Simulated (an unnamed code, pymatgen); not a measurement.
# Indexing a powder pattern

Radiation: neutrons of λ = 1.494 Å. One phase. Its formula is SrHf3. Its calculated density is 10.07 g/cm³.

The pattern is calculated, not measured: kinematic powder neutron diffraction, constant wavelength, bound coherent scattering lengths of natural elements, Lorentz factor 1/(sin² θ cos θ), nuclear scattering alone (pymatgen; no thermal factor). Listed are lines of intensity 0.1 or more between 5° and 80°.

```csv
2θ (°),I
20.472,0.1
32.072,100.0
36.872,38.6
37.853,18.4
53.133,20.5
53.874,40.1
63.427,62.4
64.750,30.3
67.074,28.8
78.468,11.8
```

**Task.** Index the lines, give the cell and say what the absences tell of the space group.

The lines index on tetragonal axes, where 1/d² = (h² + k²)/a² + l²/c². Least squares over the listed lines gives 1/a² = 0.044807 and 1/c² = 0.011784 Å⁻².

```
2θ (°)  1/d² obs  hkl  1/d² calc
20.472   0.05659  101    0.05659
32.072   0.13675  112    0.13675
36.872   0.17923  200    0.17923
37.853   0.18854  004    0.18854
53.133   0.35845  220    0.35846
53.874   0.36777  204    0.36777
63.427   0.49521  312    0.49521
64.750   0.51382  116    0.51382
67.074   0.54700  224    0.54699
78.468   0.71691  400    0.71691
```

Cell: a = 4.7242 Å, c = 9.2121 Å; volume 205.6 Å³.

All indices obey h+k+l=2n, so the lattice is body-centred (I). The space group sets no further condition on zones or rows. Absences alone leave I4, I-4, I4/m, I422, I4mm, I-4m2, I-42m and I4/mmm; intensities must choose among them. The listed lines don't settle it: they also obey conditions that the true group lacks (for one, hk0: k=2n; hhl: 2h+l=4n), since the lines that break them are weak, overlapped or out of range. Groups such as I4_1/amd, I4_1md, I-42d, I4_1/a, I4_1 and I4_122, each with conditions of its own, can't be excluded from this list.

Z = ρV/(1.6605 M) = 10.07 × 205.6/(1.6605 × 623.09) = 2.00, so Z = 2.

The pattern was computed from this structure, SrHf3, I4/mmm (no. 139):

```
site  atom    x    y    z
  2b    Hf  1/2  1/2    0
  4d    Hf  1/2    0  1/4
  2a    Sr    0    0    0
```

The structure is made up (other elements in a known structure type) and was relaxed with DFT (PBE) in that symmetry; it need not be stable.

Run times and hardware (SrHf3), all on 4 threads of Arm Neoverse V1, shared host:

| program | run | level | atoms | k-mesh | cutoff | wall time |
| --- | --- | --- | --- | --- | --- | --- |
| pymatgen | neutron powder pattern | – | – | – | – | 1.7 s |
| unnamed code | cell relaxation | PBE | 4 | 8×8×8 | 420 eV | 30 s |

[Logs are printed without paths, hosts, clocks, repeated set-up lines and the standing remarks that a program may print on its own settings, such as how far it seeks lower states.]

[A formula made up here can match a known compound.]
